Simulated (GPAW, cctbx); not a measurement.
# What do these deviations say about the bonding?

Bi2Te3, R-3m (no. 166), a = 4.4389 Å, b = 4.4389 Å, c = 31.7908 Å, α = 90.00°, β = 90.00°, γ = 120.00°.

| atom | mult. | x | y | z |
| --- | --- | --- | --- | --- |
| Bi1 | 6 | 1/3 | 2/3 | 0.0644 |
| Te1 | 3 | 0 | 0 | 0 |
| Te2 | 6 | 2/3 | 1/3 | 0.1188 |

The start was typed in with rough parameters and relaxed.

Absolute values of the static structure factors of the conventional cell from DFT (PBE, GPAW) against free spherical atoms, in electrons:

| hkl | d (Å) | free atoms | crystal |
| --- | --- | --- | --- |
| 003 | 10.597 | 134.50 | 134.45 |
| 006 | 5.298 | 279.84 | 279.34 |
| 101 | 3.816 | 165.00 | 164.41 |
| 1 0 -2 | 3.736 | 17.19 | 16.91 |
| 009 | 3.532 | 10.83 | 9.86 |
| 104 | 3.461 | 70.79 | 70.01 |
| 1 0 -5 | 3.290 | 819.02 | 819.24 |
| 107 | 2.934 | 37.10 | 37.18 |
| 1 0 -8 | 2.763 | 252.50 | 252.66 |
| 0 0 12 | 2.649 | 37.53 | 37.29 |

**Question.** Which way does charge move, and which reflections show it best?

Project each element's phase sum on the total phase. |F| rises if density moves to atoms that scatter in phase and falls if it moves to atoms that scatter against it; the rule is for low angles, since changes of shape take over beyond. Where all elements are in phase the terms compete, and the compactness of the donor's and the acceptor's density matters too.

| hkl | Bi in phase | Te in phase | change (e) | (%) |
| --- | --- | --- | --- | --- |
| 003 | +2.1 | -0.7 | -0.04 | 0.0 |
| 006 | +4.5 | -1.6 | -0.50 | -0.2 |
| 101 | +4.8 | -4.3 | -0.59 | -0.4 |
| 1 0 -2 | +1.7 | -2.4 | -0.29 | -1.7 |
| 009 | +5.3 | -8.4 | -0.97 | -8.9 |
| 104 | +5.0 | -6.8 | -0.78 | -1.1 |
| 1 0 -5 | +6.0 | +8.4 | +0.22 | 0.0 |
| 107 | -1.3 | +3.0 | +0.08 | +0.2 |

Low-angle reflections that set elements apart and change by more than 0.05 e: 006, 101, 1 0 -2, 009, 104 and 107 (003 hardly moves and tells little). The signs fit a gain of density on Te and a loss on Bi. The best witness is 009, -8.9 %, where Te enters with -8.4. The real-space density agrees: Voronoi charges Bi +0.25, Te -0.16 e. The shortest bond, Bi–Te, has Δρ = +0.06 e/Å³ at its midpoint.

Wall times of the underlying runs (Bi2Te3), on shared hosts:

| program | run | level | atoms | k-mesh | cutoff | hardware | wall time |
| --- | --- | --- | --- | --- | --- | --- | --- |
| GPAW | relaxation | PBE | 5 | 6×6×6 | 570 eV | 8 MPI ranks of Arm Neoverse N1 | 29 min |
| GPAW | SCF and density | PBE | 5 | 6×6×6 | 450 eV | 8 MPI ranks of Arm Neoverse N1 | 2.9 min |
| cctbx | structure factors | – | – | – | – | 1 thread of Arm Neoverse N1 | 0.63 s |

Each time is that of one step. Some steps read the files of earlier runs, which need not all be listed here.
